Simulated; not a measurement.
# SrZrO3 (model cell, started as cubic perovskite with Zr in the octahedra): following an unstable mode, part 2 of 3

Wanted: the energy along a soft mode of SrZrO3 (model cell, started as cubic perovskite with Zr in the octahedra) and the structure at the end.

DFT LDA, scalar-relativistic, plane waves, PAW; PAW set soft_1.

So far, highest frequency on the path or at a solved wavevector (cm⁻¹): step 2 (phonons on a q mesh) 876. Also lowest frequency on the path (cm⁻¹): step 2 -195.

The structure was built from a prototype and need not be the compound's stable phase.

**4. The mode frozen in, largest atomic shift 0.45 Å**

The atoms are moved along the unstable eigenvector, the largest shift by 0.45 Å, with the cell fixed.

The input, input.yaml:

```yaml
crystal:
  lattice:
    - [0.0, -4.0956561794, -4.0956561794]
    - [0.0, -4.0956561794, 4.0956561794]
    - [-8.1913123588, -4.0956561794, 0.0]
  atoms:
    - { symbol: Sr, position: [0.75, 0.75, 0.5] }
    - { symbol: Sr, position: [0.25, 0.25, 0.5] }
    - { symbol: Sr, position: [0.5, 0.5, 0.0] }
    - { symbol: Sr, position: [0.0, 0.0, 0.0] }
    - { symbol: Zr, position: [0.375, 0.875, 0.25] }
    - { symbol: Zr, position: [0.875, 0.375, 0.25] }
    - { symbol: Zr, position: [0.125, 0.625, 0.75] }
    - { symbol: Zr, position: [0.625, 0.125, 0.75] }
    - { symbol: O, position: [0.570063748, 0.570063748, 0.25] }
    - { symbol: O, position: [0.179936252, 0.179936252, 0.25] }
    - { symbol: O, position: [0.429936252, 0.429936252, 0.75] }
    - { symbol: O, position: [0.820063748, 0.820063748, 0.75] }
    - { symbol: O, position: [0.679936252, 0.070063748, 0.25] }
    - { symbol: O, position: [0.070063748, 0.679936252, 0.25] }
    - { symbol: O, position: [0.320063748, 0.929936252, 0.75] }
    - { symbol: O, position: [0.929936252, 0.320063748, 0.75] }
    - { symbol: O, position: [0.25, 0.75, 0.5] }
    - { symbol: O, position: [0.75, 0.25, 0.5] }
    - { symbol: O, position: [0.0, 0.5, 0.0] }
    - { symbol: O, position: [0.5, 0.0, 0.0] }
kpoints:
  mp_grid: { grid: [4, 4, 4] }
hamiltonian:
  xc: lda
  pseudopotentials: { kind: paw, paw: { folder: soft_1 }, xc_functional: pbe }
scf:
  occupations: { method: gaussian, width: 0.02 }
output:
  forces: true
  stress: true
  eigenvalues: true
```

Run with:

```
> dft run input.yaml --threads 4 --pin off --max-ram 16384MiB --backend cpu --events-out ev --progress --plain --runs-dir out
```

Numbers of over 12 decimals in the logs are rounded to 6 here.

What it wrote:

```text
[...]
Crystal: 20 atoms, lattice volume = 274.809 Å³
Basis set: ecut = 420 eV, 5395 PW (Γ)
Bands: 100, of which v1, the nominal top of the filled ones, is band 80 counted from 1 (79 counted from 0)
Symmetry: 16 space group operations
[...]
k-points: 13 of 64
[...]
k-point 0: bands = [... 76 lower, 8.6729, 8.6986, 8.7137, 8.7137, 12.3066, 12.3066, 12.6559, 12.9943, ... 9 higher]
  k-point 1: bands = [... 76 lower, 8.6754, 8.6754, 8.7230, 8.7230, 12.6486, 12.6486, 12.6982, 12.9364, ... 9 higher]
  k-point 2: bands = [... 76 lower, 8.6716, 8.6716, 8.8641, 8.8641, 12.7992, 12.8200, 13.3081, 13.3081, ... 9 higher]
  k-point 12: bands = [... 76 lower, 8.4463, 8.4463, 8.7003, 8.7003, 13.0369, 13.0369, 14.3478, 14.3478, ... 9 higher]
[key lines of the parts left out:]
SCF converged after 10 iterations
Free energy (F): -36788.260800 eV
Fermi energy:    10.585365 eV
P = ⅓ Tr σ = -3.6242 GPa (-36.242 kbar)
```

It took 4 s on 4 threads of Intel Xeon 6975P-C (Granite Rapids), shared host; peak memory 1 GiB.

Numbers from this step:

```
pressure                         : -3.624 GPa
gap on the k-mesh                : 3.442 eV
energy from the undistorted cell : -41.54 meV/atom
```

The energy, extrapolated to zero smearing, is -41.54 meV/atom against the undistorted cell.

The run ends at a pressure of -3.62 GPa, with forces up to 0.049 eV/Å.

**5. Energy along the mode, all amplitudes (two of the runs are shown above)**

An imaginary frequency means negative curvature, so the energy should fall and then rise again as anharmonic terms take over.

Numbers from this step:

* depth at the lowest point sampled: 41.54 meV/atom
* largest atomic shift at that point: 0.45 Å

Energy from the parent against largest atomic shift:

| largest atomic shift (Å) | energy from the parent (meV/atom) |
| --- | --- |
| 0.000 | 0 |
| 0.040 | -0.668 |
| 0.080 | -2.63 |
| 0.140 | -7.76 |
| 0.220 | -17.6 |
| 0.320 | -31.2 |
| 0.450 | -41.5 |
| 0.600 | -23.4 |

Displacement at unit largest shift by atom:

| atom | x (Å) | y (Å) | z (Å) | size |
| --- | --- | --- | --- | --- |
| Sr1 | 0.00 | 0.00 | 0.00 | 0.00 |
| Sr2 | 0.00 | 0.00 | 0.00 | 0.00 |
| Sr3 | 0.00 | 0.00 | 0.00 | 0.00 |
| Sr4 | 0.00 | 0.00 | 0.00 | 0.00 |
| Zr5 | 0.00 | 0.00 | 0.00 | 0.00 |
| Zr6 | 0.00 | 0.00 | 0.00 | 0.00 |
| Zr7 | 0.00 | 0.00 | 0.00 | 0.00 |
| Zr8 | 0.00 | 0.00 | 0.00 | 0.00 |
| O9 | 0.00 | 1.00 | 0.00 | 1.00 |
| O10 | 0.00 | -1.00 | 0.00 | 1.00 |
| O11 | 0.00 | -1.00 | 0.00 | 1.00 |
| O12 | 0.00 | 1.00 | 0.00 | 1.00 |
| O13 | 0.00 | 0.00 | -1.00 | 1.00 |
| O14 | 0.00 | 0.00 | 1.00 | 1.00 |
| O15 | 0.00 | 0.00 | 1.00 | 1.00 |
| O16 | 0.00 | 0.00 | -1.00 | 1.00 |
| O17 | 0.00 | 0.00 | 0.00 | 0.00 |
| O18 | 0.00 | 0.00 | 0.00 | 0.00 |
| O19 | 0.00 | 0.00 | 0.00 | 0.00 |
| O20 | 0.00 | 0.00 | 0.00 | 0.00 |

The lowest of the steps tried is at 0.45 Å, 41.5 meV/atom below the parent; the bottom of the well need not coincide with a step.

**6. Relaxation from the frozen mode**

Starting from the lowest point found, all atoms and the cell are let go, so that strain and other modes of the same symmetry can join in.

input.yaml, as its differences from that of step 4:

```diff
@@ -32,3 +32,3 @@
 scf:
-  occupations: { method: gaussian, width: 0.02 }
+  occupations: { method: fixed }
 output:
@@ -37 +37,6 @@
   eigenvalues: true
+relax:
+  adjacent_minimum: "off"
+  f_tol: 0.002
+  max_steps: 120
+  cell: { stress_tol: 0.03 }
```

What it wrote:

```text
[...]
Crystal: 20 atoms, lattice volume = 274.809 Å³
Basis set: ecut = 420 eV, 5395 PW (Γ)
Bands: 100, of which v1, the nominal top of the filled ones, is band 80 counted from 1 (79 counted from 0)
Symmetry: 16 space group operations
[...]
k-points: 13 of 64
[...]
SCF iter   1: F=—  HF=-36789.796082 eV  |F-HF|=—  |Δ(HF+E_count)|=         —  Δρ=5.68e-2  dr2=6.51e0  ethr=3.10e-3  ⟨swp⟩=5.7  Hψ=5379  notcnv=0  defer=218
[...]
SCF iter  10: F=-36788.260800 eV  HF=-36788.260800 eV  |F-HF|=9.26e-9  |Δ(HF+E_count)|=   1.16e-7  Δρ=2.66e-6  dr2=1.92e-8  ethr=6.25e-11  ⟨swp⟩=18.4  Hψ=10417  notcnv=0
SCF 1 converged in 10 iterations: F = -36788.260800 eV  dr2 = 1.92e-8
[...]
relax step   1: F+E_penalty+E_count = -36788.26080040 eV  Δ(F+E_penalty+E_count) = +0.000e0 eV  max|allowed force component| = 4.941e-2 eV/Å  Δτ_max = 0.0000 Å  P = -3.624 GPa  Ω = 274.809 Å³  (10 SCF iters, dr2 threshold 1.00e-7 eV, accepted)
Crystal: 20 atoms, lattice volume = 264.080 Å³
Basis set: ecut = 420 eV, 5187 PW (Γ)
[...]
iter 1 solved again at ethr=3.58e-5 eV; its pass at ethr=3.10e-3 eV (dr2=5.72e-2 eV) is discarded
[...]
SCF iter   6: F=-36788.452570 eV  HF=-36788.452570 eV  |F-HF|=3.59e-8  |Δ(HF+E_count)|=   1.70e-5  Δρ=2.89e-5  dr2=1.08e-6  ethr=1.25e-9  ⟨swp⟩=15.8  Hψ=9930  notcnv=0
SCF 2 converged in 6 iterations: F = -36788.452570 eV  dr2 = 1.08e-6
relax step   2: F+E_penalty+E_count = -36788.45256967 eV  Δ(F+E_penalty+E_count) = -1.918e-1 eV  max|allowed force component| = 4.845e-2 eV/Å  Δτ_max = 0.0553 Å  P = +2.318 GPa  Ω = 264.080 Å³  energy of the carried Pulay correction = +2.925e-2 eV  (6 SCF iters, dr2 threshold 2.00e-6 eV, accepted)
Crystal: 20 atoms, lattice volume = 267.028 Å³
Basis set: ecut = 420 eV, 5227 PW (Γ)
[...]
SCF iter   6: F=-36788.470312 eV  HF=-36788.470312 eV  |F-HF|=2.67e-8  |Δ(HF+E_count)|=   6.67e-7  Δρ=6.88e-6  dr2=9.78e-8  ethr=1.25e-9  ⟨swp⟩=5.6  Hψ=4608  notcnv=0
SCF 3 converged in 6 iterations: F = -36788.470312 eV  dr2 = 9.78e-8
relax step   3: F+E_penalty+E_count = -36788.47031241 eV  Δ(F+E_penalty+E_count) = -1.774e-2 eV  max|allowed force component| = 6.464e-3 eV/Å  Δτ_max = 0.0024 Å  P = +0.125 GPa  Ω = 267.028 Å³  energy of the carried Pulay correction = +2.110e-2 eV  (6 SCF iters, dr2 threshold 2.00e-6 eV, accepted)
[...]
relax step   4: F+E_penalty+E_count = -36788.47067190 eV  Δ(F+E_penalty+E_count) = -3.595e-4 eV  max|allowed force component| = 3.832e-3 eV/Å  Δτ_max = 0.0027 Å  P = -0.003 GPa  Ω = 267.110 Å³  energy of the carried Pulay correction = +2.087e-2 eV  (4 SCF iters, dr2 threshold 5.41e-7 eV, accepted)
[...]
relax step   5: F+E_penalty+E_count = -36788.47064524 eV  Δ(F+E_penalty+E_count) = +2.666e-5 eV  max|allowed force component| = 7.940e-4 eV/Å  Δτ_max = 0.0010 Å  P = +0.002 GPa  Ω = 267.125 Å³  energy of the carried Pulay correction = +2.083e-2 eV  (7 SCF iters, dr2 threshold 9.18e-10 eV, accepted)
[...]
relax step   6: F+E_penalty+E_count = -36788.45478840 eV  Δ(F+E_penalty+E_count) = +1.586e-2 eV  max|allowed force component| = 6.273e-4 eV/Å  Δτ_max = 0.0000 Å  P = -0.107 GPa  Ω = 267.125 Å³  stress off target by 1.55e-1 GPa  SCF on the basis re-selected at this cell (its energy is not comparable with the rows above)  (7 SCF iters)
[...]
relax step   7: F+E_penalty+E_count = -36788.45548341 eV  Δ(F+E_penalty+E_count) = -6.950e-4 eV  max|allowed force component| = 1.067e-3 eV/Å  Δτ_max = 0.0014 Å  P = +0.004 GPa  Ω = 266.917 Å³  energy of the carried Pulay correction = +5.647e-4 eV  (5 SCF iters, dr2 threshold 6.01e-8 eV, accepted)
[...]
SCF iter   1: F=—  HF=-36788.454922 eV  |F-HF|=—  |Δ(HF+E_count)|=         —  Δρ=8.16e-6  dr2=6.47e-8  ethr=1.29e-7  ⟨swp⟩=4.0  Hψ=9117  notcnv=0  defer=234
eigensolver tolerance schedule: the retry pair's looser diagonalisation over-reported the residual by 3192.33 of it (diagonalisation noise at 0.15 of the residual, at the tolerance the schedule requests for it); recorded, not acted on — ethr = c·dr2/N_el stays at c = 1.0e-1
[...]
SCF iter   2: F=—  HF=-36788.455010 eV  |F-HF|=—  |Δ(HF+E_count)|=   8.73e-5  Δρ=2.99e-6  dr2=7.86e-9  ethr=4.04e-11  ⟨swp⟩=3.5  Hψ=3114  notcnv=0  defer=234
[...]
SCF iter   5: F=-36788.455010 eV  HF=-36788.455010 eV  |F-HF|=7.28e-12  |Δ(HF+E_count)|=  5.09e-11  Δρ=9.70e-8  dr2=1.83e-11  ethr=1.00e-12  ⟨swp⟩=19.1  Hψ=9984  notcnv=0
SCF 8 converged in 5 iterations: F = -36788.455010 eV  dr2 = 1.83e-11
relax step   8: F+E_penalty+E_count = -36788.45500974 eV  Δ(F+E_penalty+E_count) = +4.737e-4 eV  max|allowed force component| = 1.071e-3 eV/Å  Δτ_max = 0.0000 Å  P = +0.001 GPa  Ω = 266.917 Å³  stress off target by 2.78e-3 GPa  SCF on the basis re-selected at this cell (its energy is not comparable with the rows above)  (5 SCF iters)
[...]
SCF converged after 5 iterations
Free energy (F): -36788.455010 eV
[...]
Internal energy: -36788.455010 eV  (E = F + TS)
E sigma→0 (E₀):  -36788.455010 eV
Fermi energy:    9.175844 eV
[...]
--- Forces (eV/Å), atoms counted from 1 ---
  atom   1  Sr    -0.00000000     0.00000000     0.00000000
  atom   2  Sr     0.00000000    -0.00000000    -0.00000000
  atom   3  Sr     0.00000000    -0.00000000    -0.00000000
  atom   4  Sr     0.00000000    -0.00000000     0.00000000
  atom   5  Zr    -0.00107073     0.00000000    -0.00000000
  atom   6  Zr    -0.00107073    -0.00000000     0.00000000
  atom   7  Zr     0.00107073     0.00000000    -0.00000000
  atom   8  Zr     0.00107073    -0.00000000     0.00000000
  atom   9  O      0.00017644     0.00026992     0.00000000
  atom  10  O      0.00017644    -0.00026992    -0.00000000
  atom  11  O     -0.00017644    -0.00026992    -0.00000000
  atom  12  O     -0.00017644     0.00026992     0.00000000
  atom  13  O      0.00017644    -0.00000000    -0.00026992
  atom  14  O      0.00017644     0.00000000     0.00026992
  atom  15  O     -0.00017644     0.00000000     0.00026992
  atom  16  O     -0.00017644    -0.00000000    -0.00026992
  atom  17  O     -0.00000000    -0.00000000     0.00000000
  atom  18  O      0.00000000     0.00000000    -0.00000000
  atom  19  O      0.00000000    -0.00000000    -0.00000000
  atom  20  O      0.00000000     0.00000000    -0.00000000
  max |Σ_I F_I| component: 3.25e-18 eV/Å
--- Stress (GPa, compression-positive) ---
        0.002784       0.000000      -0.000000
        0.000000       0.000332      -0.000000
       -0.000000      -0.000000       0.000332
  P = ⅓ Tr σ = 0.0011 GPa (0.011 kbar)
--- Band table (eV; the first three rows and the last of 13) ---
  k-point 0: bands = [... 76 lower, 9.0709, 9.0709, 9.1465, 9.1465, 12.6747, 12.6747, 13.2640, 13.5567, ... 16 higher]
  k-point 1: bands = [... 76 lower, 9.0780, 9.0780, 9.1359, 9.1359, 12.9950, 12.9950, 13.3009, 13.5072, ... 16 higher]
  k-point 2: bands = [... 76 lower, 9.1247, 9.1247, 9.1758, 9.1758, 13.3883, 13.4074, 13.5940, 13.5940, ... 16 higher]
  k-point 12: bands = [... 76 lower, 8.8857, 8.8857, 8.9861, 8.9861, 13.4378, 13.4378, 14.8700, 14.8700, ... 16 higher]
--- Relaxed structure (6 steps of the walk, 6 accepted, 2 SCFs on fresh bases) ---
  F+E_penalty+E_count = -36788.45500974 eV   max|allowed force component| = 1.071e-3 eV/Å   (the final SCF, on the basis selected at the relaxed cell)
  cell:  # Å, volume = 266.9169 Å³
    - [0, -4.016172, -4.016172]
    - [0, -4.016172, 4.016172]
    - [-8.274113, -4.016172, 0]
  atoms:
    - { symbol: Sr, position: [0.750000, 0.750000, 0.5] }
    - { symbol: Sr, position: [0.250000, 0.250000, 0.5] }
    - { symbol: Sr, position: [0.500000, 0.500000, 0] }
    - { symbol: Sr, position: [1.2640380800657717e-19, 0, 0] }
    - { symbol: Zr, position: [0.374803, 0.874803, 0.250394] }
    - { symbol: Zr, position: [0.874803, 0.374803, 0.250394] }
    - { symbol: Zr, position: [0.125197, 0.625197, 0.749606] }
    - { symbol: Zr, position: [0.625197, 0.125197, 0.749606] }
    - { symbol: O, position: [0.562396, 0.562396, 0.250569] }
    - { symbol: O, position: [0.187035, 0.187035, 0.250569] }
    - { symbol: O, position: [0.437604, 0.437604, 0.749431] }
    - { symbol: O, position: [0.812965, 0.812965, 0.749431] }
    - { symbol: O, position: [0.687035, 0.062396, 0.250569] }
    - { symbol: O, position: [0.062396, 0.687035, 0.250569] }
    - { symbol: O, position: [0.312965, 0.937604, 0.749431] }
    - { symbol: O, position: [0.937604, 0.312965, 0.749431] }
    - { symbol: O, position: [0.250000, 0.750000, 0.5] }
    - { symbol: O, position: [0.750000, 0.250000, 0.5] }
    - { symbol: O, position: [0.0, 0.500000, 0] }
    - { symbol: O, position: [0.500000, 0.0, 0] }
```

Run time: 30 s. Hardware: 4 threads; peak memory 1.1 GiB; 1.9 min of CPU time.

Relaxation path:

| step | energy less that of the first step (eV) | largest force component (eV/Å) | pressure (GPa) | volume (Å³) |
| --- | --- | --- | --- | --- |
| 1 | 0.0000 | 0.0494 | -3.62 | 274.81 |
| 2 | -0.1918 | 0.0484 | 2.32 | 264.08 |
| 3 | -0.2095 | 0.0065 | 0.13 | 267.03 |
| 4 | -0.2099 | 0.0038 | 0.00 | 267.11 |
| 5 | -0.2098 | 0.0008 | 0.00 | 267.12 |
| 6* | -0.1940 | 0.0006 | -0.11 | 267.12 |
| 7 | -0.1947 | 0.0011 | 0.00 | 266.92 |
| 8* | -0.1942 | 0.0011 | 0.00 | 266.92 |

Relaxation steps marked * repeat the geometry before them on a plane-wave basis chosen anew for their cell, so energy and pressure can jump there.

Forces are held to the 16 operations that the run works with; a distortion that breaks them can't arise in this run.

| conventional cell, symmetrised | before | after | change |
| --- | --- | --- | --- |
| a (Å) | 5.792 | 5.680 | -1.9 % |
| b (Å) | 5.792 | 5.680 | -1.9 % |
| c (Å) | 16.383 | 16.548 | +1.0 % |
| volume (Å³/atom) | 13.74 | 13.35 | -2.9 % |

The atoms that moved most (Å, as changes of fractional coordinates times the final cell):

| atom | dx | dy | dz | length |
| --- | --- | --- | --- | --- |
| O9 | -0.005 | 0.059 | 0.000 | 0.059 |
| O15 | 0.005 | 0.000 | 0.059 | 0.059 |
| O10 | -0.005 | -0.059 | 0.000 | 0.059 |
| O16 | 0.005 | 0.000 | -0.059 | 0.059 |
| O11 | 0.005 | -0.059 | 0.000 | 0.059 |
| O14 | -0.005 | 0.000 | 0.059 | 0.059 |
| O13 | -0.005 | 0.000 | -0.059 | 0.059 |
| O12 | 0.005 | 0.059 | 0.000 | 0.059 |

Numbers from this step:

* pressure: 0.001149 GPa
* gap on the k-mesh: 3.499 eV
* volume per atom: 13.35 Å³

The distorted start has space group I4/mcm; the relaxation ends in I4/mcm.

**7. The new phase in its own primitive cell**

The relaxed structure is symmetrised, reduced to its primitive cell and relaxed tightly, as its phonons need.

The input, input.yaml:

```yaml
crystal:
  lattice:
    - [-2.8398623425, 2.8398623425, 8.274113494]
    - [2.8398623425, -2.8398623425, 8.274113494]
    - [2.8398623425, 2.8398623425, -8.274113494]
  atoms:
    - { symbol: Sr, position: [0.75, 0.25, 0.5] }
    - { symbol: Sr, position: [0.25, 0.75, 0.5] }
    - { symbol: Sr, position: [0.0, 0.5, 0.5] }
    - { symbol: Sr, position: [0.5, 0.0, 0.5] }
    - { symbol: Zr, position: [0.6251972269, 0.6251972269, 0.0] }
    - { symbol: Zr, position: [0.1251972269, 0.1251972269, 0.0] }
    - { symbol: Zr, position: [0.8748027731, 0.8748027731, 0.0] }
    - { symbol: Zr, position: [0.3748027731, 0.3748027731, 0.0] }
    - { symbol: O, position: [0.312965081, 0.812965081, 0.875360761] }
    - { symbol: O, position: [0.9376043201, 0.4376043201, 0.124639239] }
    - { symbol: O, position: [0.687034919, 0.187034919, 0.124639239] }
    - { symbol: O, position: [0.0623956799, 0.5623956799, 0.875360761] }
    - { symbol: O, position: [0.812965081, 0.9376043201, 0.5] }
    - { symbol: O, position: [0.4376043201, 0.312965081, 0.5] }
    - { symbol: O, position: [0.187034919, 0.0623956799, 0.5] }
    - { symbol: O, position: [0.5623956799, 0.687034919, 0.5] }
    - { symbol: O, position: [0.75, 0.75, 0.0] }
    - { symbol: O, position: [0.25, 0.25, 0.0] }
    - { symbol: O, position: [0.0, 0.0, 0.0] }
    - { symbol: O, position: [0.5, 0.5, 0.0] }
kpoints:
  mp_grid: { grid: [6, 6, 6] }
hamiltonian:
  xc: lda
  pseudopotentials: { kind: paw, paw: { folder: soft_1 }, xc_functional: pbe }
scf:
  occupations: { method: fixed }
output:
  forces: true
  stress: true
  eigenvalues: true
relax:
  adjacent_minimum: "off"
  f_tol: 0.001
  max_steps: 60
  cell: { stress_tol: 0.01 }
```

What it wrote:

```text
[...]
- { symbol: O, position: [0.062394, 0.562394, 0.875355] }
    - { symbol: O, position: [0.812961, 0.937606, 0.5] }
    - { symbol: O, position: [0.437606, 0.312961, 0.5] }
    - { symbol: O, position: [0.187039, 0.062394, 0.5] }
    - { symbol: O, position: [0.562394, 0.687039, 0.5] }
    - { symbol: O, position: [0.750000, 0.750000, 0] }
    - { symbol: O, position: [0.250000, 0.250000, 0] }
    - { symbol: O, position: [0, 0, 0] }
    - { symbol: O, position: [0.500000, 0.500000, 0] }
[key lines of the parts left out:]
SCF converged after 6 iterations
Free energy (F): -36788.455364 eV
Fermi energy:    9.175748 eV
P = ⅓ Tr σ = 0.0002 GPa (0.002 kbar)
```

It took 24 s on 4 threads; peak memory 1.3 GiB; 93 s of CPU time.

Little changed from the start: no atom moved by 0.005 Å and no cell edge by 0.1 %.

This step gave:

```
pressure           : 2.18e-4 GPa
direct gap on mesh : 3.528 eV
```

The largest force component left is 0.17 meV/Å and the pressure is 0.000 GPa, within the tolerances set. The cell now holds 13.35 Å³/atom.

[end of part 2 of 3]

[Logs are printed without paths, hosts, clocks, repeated set-up lines and the standing remarks that a program may print on its own settings, such as how far it seeks lower states.]

[Hosts, paths, dates, database ids (printed as entryN), source tags and the programs' standing remarks are cut or masked in the printed files.]
